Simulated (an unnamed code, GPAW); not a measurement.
# A Sb chain with a Pd atom on top of one atom: transmission at several levels, part 2 of 2

Aim: T(E), conductance and thermopower of a Sb chain with a Pd atom on top of one atom, and what cheaper settings cost in accuracy.

GPAW 26.7.0 and the unnamed code; GPAW LCAO, PAW setups; Landauer transmission from Green's functions with principal layers (ASE), zero bias.

So far, transmission at the Fermi level (one spin): step 4 (GPAW, dzp) 2.96; step 5 (basis szp(dzp)) 2.97; step 6 (basis sz(dzp)) 2.97.

## (7) LDA in the dzp basis: xc = "LDA"

Back in the dzp basis, the functional changes from PBE to LDA, to set the spread between functionals beside that between bases.

File run.py:

```python
import json
import numpy as np
from ase import Atoms
from ase.transport.calculators import TransportCalculator
from gpaw import GPAW, FermiDirac
from gpaw.lcao.tools import get_lcao_hamiltonian
from scipy.linalg import eigh

# The junction with lead layers at both ends, along the third cell vector
device = Atoms(
    ['Sb', 'Sb', 'Sb', 'Sb', 'Sb', 'Pd', 'Sb', 'Sb', 'Sb', 'Sb'],
    positions=[
        [4.50000, 4.50000, 1.37500],
        [4.50000, 4.50000, 4.12500],
        [4.50000, 4.50000, 6.87500],
        [4.50000, 4.50000, 9.62500],
        [4.50000, 4.50000, 12.37500],
        [7.01150, 4.50000, 12.37500],
        [4.50000, 4.50000, 15.12500],
        [4.50000, 4.50000, 17.87500],
        [4.50000, 4.50000, 20.62500],
        [4.50000, 4.50000, 23.37500]],
    cell=[[9.0, 0.0, 0.0], [0.0, 9.0, 0.0], [0.0, 0.0, 24.75]],
    pbc=True)

# One principal layer of the lead: the first 2 atoms of the device
lead = Atoms(
    ['Sb', 'Sb'],
    positions=[
        [4.50000, 4.50000, 1.37500],
        [4.50000, 4.50000, 4.12500]],
    cell=[[9.0, 0.0, 0.0], [0.0, 9.0, 0.0], [0.0, 0.0, 5.5]],
    pbc=True)

settings = dict(mode='lcao', basis='dzp', xc='LDA', h=0.2,
                occupations=FermiDirac(0.1), maxiter=250,
                mixer=dict(beta=0.1, nmaxold=8, weight=100.0),
                convergence=dict(density=0.0001))
energies = np.arange(-3, 3 + 1e-9, 0.075)
eta = 0.0001
n1, n2 = 1, 1
# k and -k transmit alike, so half of the mesh across the current serves
mesh = [(i, j) for i in range(n1) for j in range(n2) if (i, j) <= (-i % n1, -j % n2)]
weights = np.array([1 if (i, j) == (-i % n1, -j % n2) else 2 for i, j in mesh]) / (n1 * n2)

# [... helper functions left out ...]
fermi_lead = ground_state(lead, (1, 1, 20), 'lead.txt')
fermi_device = ground_state(device, (1, 1, 3), 'device.txt')
# [... loop over the mesh left out, but for ...]
        # Shift the lead onto the potential of the device's first layer
        shift = ((H[:, 0, 0] - H0[:, 0, 0]) / S0[0, 0]).real.mean()
# [...]
kT = 8.617333e-5 * 300
bias = [0.1, 0.2, 0.5, 1.0, 1.5, 2.0]
# [... integrals and printing left out ...]
```

On the command line:

```bash
> OMP_NUM_THREADS=1 OPENBLAS_NUM_THREADS=2 python run.py
```

The log of the run:

```text
basis functions: device 234, principal layer 46
Fermi level: lead -3.3983 eV, device -3.2283 eV; lead shifted by -0.0094 eV
largest coupling past the next layer 7.80e-05 eV, largest misfit of the first layer 0.006 eV
  E-E_F (eV)   T (one spin)  [channel counts left out]
    -3.000    9.9857e-01
    -2.925    9.9518e-01
    -2.850    9.8497e-01
[...]
2.925    9.9961e-01
     3.000    9.9961e-01
conductance at 300 K: 2.9545 G0 a cell; thermopower -0.1437 uV/K
current from the zero-bias T(E) at 0.1 V: 22.891 uA
current from the zero-bias T(E) at 0.2 V: 45.777 uA
current from the zero-bias T(E) at 0.5 V: 114.35 uA
current from the zero-bias T(E) at 1.0 V: 228.02 uA
current from the zero-bias T(E) at 1.5 V: 335.23 uA
current from the zero-bias T(E) at 2.0 V: 429.94 uA
```

This step gave:

```yaml
conductance: 2.955 G₀
largest_coupling_past_the_next_principal_layer: 7.80e-5 eV
largest_misfit_of_the_first_principal_layer: 0.006454 eV
shift_that_aligns_the_lead: -0.009364 eV
basis_functions_of_the_junction: 234
basis_functions_of_a_principal_layer: 46
transmission_at_the_fermi_level_one_spin: 2.955
```

The conductance equals that of the dzp run to 0.2 %.

## (8) Result by level

The series side by side:

| no. | run | conductance (G₀) |
| --- | --- | --- |
| 1 | dzp | 2.960 |
| 2 | szp | 2.968 |
| 3 | sz | 2.965 |
| 4 | dzp LDA | 2.955 |

## (9) Mixing 0.02, temperature 700: beta = 0.02, nmaxold = 5 and temperature = 700

Mixing changes the road to self-consistency, not its end. The mixing history changes the road to self-consistency, not its end. Temperature enters only through the Fermi window.

run.py: that of step 7 with these lines changed.

```diff
@@ -34,5 +34,5 @@
 
-settings = dict(mode='lcao', basis='dzp', xc='LDA', h=0.2,
+settings = dict(mode='lcao', basis='dzp', xc='PBE', h=0.2,
                 occupations=FermiDirac(0.1), maxiter=250,
-                mixer=dict(beta=0.1, nmaxold=8, weight=100.0),
+                mixer=dict(beta=0.02, nmaxold=5, weight=100.0),
                 convergence=dict(density=0.0001))
@@ -52,3 +52,3 @@
 # [...]
-kT = 8.617333e-5 * 300
+kT = 8.617333e-5 * 700
 bias = [0.1, 0.2, 0.5, 1.0, 1.5, 2.0]
```

The log of the run:

```text
basis functions: device 234, principal layer 46
Fermi level: lead -3.1685 eV, device -2.9894 eV; lead shifted by -0.0079 eV
largest coupling past the next layer 7.84e-05 eV, largest misfit of the first layer 0.010 eV
  E-E_F (eV)   T (one spin)  [channel counts left out]
    -3.000    9.9893e-01
    -2.925    9.9658e-01
    -2.850    9.8958e-01
    -2.775    9.6830e-01
    -2.700    8.8851e-01
    -2.625    4.7374e-01
    -2.550    1.4956e-01
    -2.475    6.7755e-01
    -2.400    8.3330e-01
    -2.325    8.8924e-01
    -2.250    9.1476e-01
    -2.175    9.2775e-01
    -2.100    9.3420e-01
    -2.025    9.3635e-01
    -1.950    9.3482e-01
    -1.875    9.2915e-01
[...]
2.475    9.9948e-01
     2.550    9.9954e-01
     2.625    9.9957e-01
     2.700    9.9959e-01
     2.775    9.9960e-01
     2.850    9.9960e-01
     2.925    9.9961e-01
     3.000    9.9961e-01
conductance at 700 K: 2.9587 G0 a cell; thermopower -0.3762 uV/K
current from the zero-bias T(E) at 0.1 V: 22.923 uA
current from the zero-bias T(E) at 0.2 V: 45.842 uA
current from the zero-bias T(E) at 0.5 V: 114.51 uA
current from the zero-bias T(E) at 1.0 V: 227.97 uA
current from the zero-bias T(E) at 1.5 V: 333.15 uA
current from the zero-bias T(E) at 2.0 V: 428.98 uA
```

Numbers from this step:

```yaml
conductance: 2.959 G₀
largest_coupling_past_the_next_principal_layer: 7.84e-5 eV
largest_misfit_of_the_first_principal_layer: 0.01001 eV
shift_that_aligns_the_lead: -0.007891 eV
transmission_at_the_fermi_level_one_spin: 2.960
```

One spin. The transmission, zone mean by energy, zero at the Fermi level:

| energy (eV) | transmission, zone mean |
| --- | --- |
| -3.00 | 0.999 |
| -2.85 | 0.990 |
| -2.70 | 0.889 |
| -2.55 | 0.150 |
| -2.33 | 0.889 |
| -2.17 | 0.928 |
| -2.02 | 0.936 |
| -1.88 | 0.929 |
| -1.73 | 0.894 |
| -1.57 | 1.13 |
| -1.35 | 1.91 |
| -1.20 | 1.99 |
| -1.05 | 1.95 |
| -0.90 | 1.97 |
| -0.75 | 1.87 |
| -0.60 | 2.83 |
| -0.38 | 2.91 |
| -0.23 | 2.94 |
| -0.07 | 2.96 |
| 0.00 | 2.96 |
| 0.07 | 2.96 |
| 0.23 | 2.97 |
| 0.38 | 2.97 |
| 0.45 | 2.97 |
| 0.60 | 2.97 |
| 0.75 | 2.97 |
| 0.90 | 2.96 |
| 1.05 | 2.94 |
| 1.20 | 2.91 |
| 1.35 | 2.84 |
| 1.57 | 2.57 |
| 1.73 | 2.20 |
| 1.88 | 1.98 |
| 2.02 | 0.998 |
| 2.17 | 0.986 |
| 2.33 | 0.999 |
| 2.55 | 1.000 |
| 2.70 | 1.000 |
| 2.85 | 1.000 |
| 3.00 | 1.000 |

Not self-consistent under bias; the bias window is split evenly. Table of current through one cell, from the zero-bias transmission by bias:

| bias (V) | current through one cell, from the zero-bias transmission (μA) |
| --- | --- |
| 0.100 | 22.9 |
| 0.200 | 45.8 |
| 0.500 | 115 |
| 1.000 | 228 |
| 1.500 | 333 |
| 2.000 | 429 |

The transmission of the three most open eigenchannels by energy, zero at the Fermi level:

| energy (eV) | channel 1 | channel 2 | channel 3 |
| --- | --- | --- | --- |
| -3.00 | 0.999 | 5.0e-12 | 0 |
| -2.77 | 0.968 | 4.9e-12 | 0 |
| -2.55 | 0.150 | 5.1e-12 | 0 |
| -2.40 | 0.833 | 4.8e-12 | 0 |
| -2.17 | 0.928 | 4.7e-12 | 0 |
| -1.95 | 0.935 | 4.6e-12 | 2.3e-12 |
| -1.73 | 0.894 | 2.6e-11 | 1.5e-11 |
| -1.57 | 0.878 | 0.207 | 0.0412 |
| -1.35 | 0.987 | 0.780 | 0.148 |
| -1.12 | 0.991 | 0.944 | 0.0352 |
| -0.90 | 0.983 | 0.952 | 0.0363 |
| -0.75 | 0.991 | 0.853 | 0.0312 |
| -0.53 | 0.999 | 0.994 | 0.879 |
| -0.30 | 0.998 | 0.989 | 0.941 |
| -0.07 | 0.999 | 0.987 | 0.970 |
| 0.00 | 0.999 | 0.986 | 0.975 |
| 0.07 | 0.999 | 0.986 | 0.979 |
| 0.30 | 0.999 | 0.987 | 0.984 |
| 0.53 | 0.999 | 0.991 | 0.980 |
| 0.75 | 0.999 | 0.995 | 0.972 |
| 0.90 | 0.999 | 0.996 | 0.962 |
| 1.12 | 0.999 | 0.998 | 0.930 |
| 1.35 | 0.999 | 0.999 | 0.844 |
| 1.57 | 0.999 | 0.998 | 0.573 |
| 1.73 | 0.999 | 0.995 | 0.209 |
| 1.95 | 0.999 | 0.927 | 0.00628 |
| 2.17 | 0.986 | 2.3e-9 | 1.3e-10 |
| 2.40 | 0.999 | 4.8e-12 | 2.9e-12 |
| 2.55 | 1.000 | 2.8e-12 | 0 |
| 2.77 | 1.000 | 2.6e-12 | 0 |
| 3.00 | 1.000 | 2.5e-12 | 0 |

With these changes, and at 700 K in place of 300 K, the conductance is 2.96 G₀ against 2.96 in the dzp run; T at the Fermi level, which temperature doesn't enter, is 2.96 against 2.96.

## (10) Grid spacing 0.3, smearing 0.05, functional RPBE

The real-space grid carries density and potential; a coarse one breaks translation symmetry along the lead and scatters electrons that should pass. Smearing helps the SCF of a metal converge, but it blurs occupations at band edges near the Fermi level. The functional moves levels against the Fermi level.

run.py: that of step 9 with these lines changed.

```diff
@@ -34,5 +34,5 @@
 
-settings = dict(mode='lcao', basis='dzp', xc='PBE', h=0.2,
-                occupations=FermiDirac(0.1), maxiter=250,
-                mixer=dict(beta=0.02, nmaxold=5, weight=100.0),
+settings = dict(mode='lcao', basis='dzp', xc='RPBE', h=0.3,
+                occupations=FermiDirac(0.05), maxiter=250,
+                mixer=dict(beta=0.1, nmaxold=8, weight=100.0),
                 convergence=dict(density=0.0001))
@@ -52,3 +52,3 @@
 # [...]
-kT = 8.617333e-5 * 700
+kT = 8.617333e-5 * 300
 bias = [0.1, 0.2, 0.5, 1.0, 1.5, 2.0]
```

The log of the run:

```text
basis functions: device 234, principal layer 46
Fermi level: lead -3.1043 eV, device -2.8710 eV; lead shifted by -0.0645 eV
largest coupling past the next layer 7.87e-05 eV, largest misfit of the first layer 0.013 eV
  E-E_F (eV)   T (one spin)  [channel counts left out]
    -3.000    9.9830e-01
    -2.925    9.9486e-01
    -2.850    9.8521e-01
    -2.775    9.5545e-01
    -2.700    8.3564e-01
    -2.625    2.3239e-01
    -2.550    3.4353e-01
    -2.475    7.4214e-01
    -2.400    8.5664e-01
    -2.325    9.0077e-01
    -2.250    9.2166e-01
    -2.175    9.3237e-01
    -2.100    9.3750e-01
    -2.025    9.3875e-01
    -1.950    9.3650e-01
    -1.875    9.3004e-01
[...]
2.475    9.9951e-01
     2.550    9.9955e-01
     2.625    9.9957e-01
     2.700    9.9959e-01
     2.775    9.9960e-01
     2.850    9.9960e-01
     2.925    9.9961e-01
     3.000    9.9961e-01
conductance at 300 K: 2.9621 G0 a cell; thermopower -0.1345 uV/K
current from the zero-bias T(E) at 0.1 V: 22.949 uA
current from the zero-bias T(E) at 0.2 V: 45.895 uA
current from the zero-bias T(E) at 0.5 V: 114.66 uA
current from the zero-bias T(E) at 1.0 V: 228.69 uA
current from the zero-bias T(E) at 1.5 V: 335.74 uA
current from the zero-bias T(E) at 2.0 V: 431.05 uA
```

The run finished with changed settings (h = 0.3, width = 0.05 and xc = "RPBE"); it serves as a test.

Side by side:

| quantity | this run | sound run | difference |
| --- | --- | --- | --- |
| conductance (G₀) | 2.9621 | 2.9598 | 0.00230 |
| largest coupling past the next principal layer (eV) | 7.873e-5 | 7.838e-5 | 3.6e-7 |
| largest misfit of the first principal layer (eV) | 0.013066 | 0.0094521 | 0.00361 |
| shift that aligns the lead (eV) | -0.064539 | -0.0073730 | -0.0572 |
| transmission at the Fermi level (one spin) | 2.9624 | 2.9601 | 0.00227 |

One result that differs is the shift that aligns the lead, -0.0645 eV against -0.00737 eV.

## (11) Summary of results

```json
{
  "conductance": "2.96 G₀",
  "transmission at the Fermi level, mean of the spins": "2.96",
  "thermopower": "about 0 (under 1.5 μV/K)"
}
```

In words: In the dzp basis the junction conducts 2.96 G₀ at 300 K, with T = 2.96 a spin at the Fermi level; the sz basis reaches that conductance within 10 %. At the Fermi level the three most open eigenchannels pass 1.00, 0.99 and 0.97. The geometry was built from estimated bond lengths and not relaxed, so the numbers describe this model structure. The run had no spin polarisation, so a magnetic state, which chains and small molecules with open shells often have, wasn't tested. Spin-orbit coupling is left out, which matters for the heavy atoms here. An evenly spaced straight chain is an idealisation: free chains tend to dimerise, zigzag or, where a band edge lies near the Fermi level, turn magnetic. The currents use the zero-bias T(E) throughout, which holds only while the bias is small against the distance to the nearest feature. The energy step is wider than the thermal energy, so the conductance and thermopower rest on interpolation of T(E).

[Logs are printed without paths, hosts, clocks, repeated set-up lines and the standing remarks that a program may print on its own settings, such as how far it seeks lower states.]

[Hosts, paths, dates, database ids (printed as entryN), source tags and the programs' standing remarks are cut or masked in the printed files.]
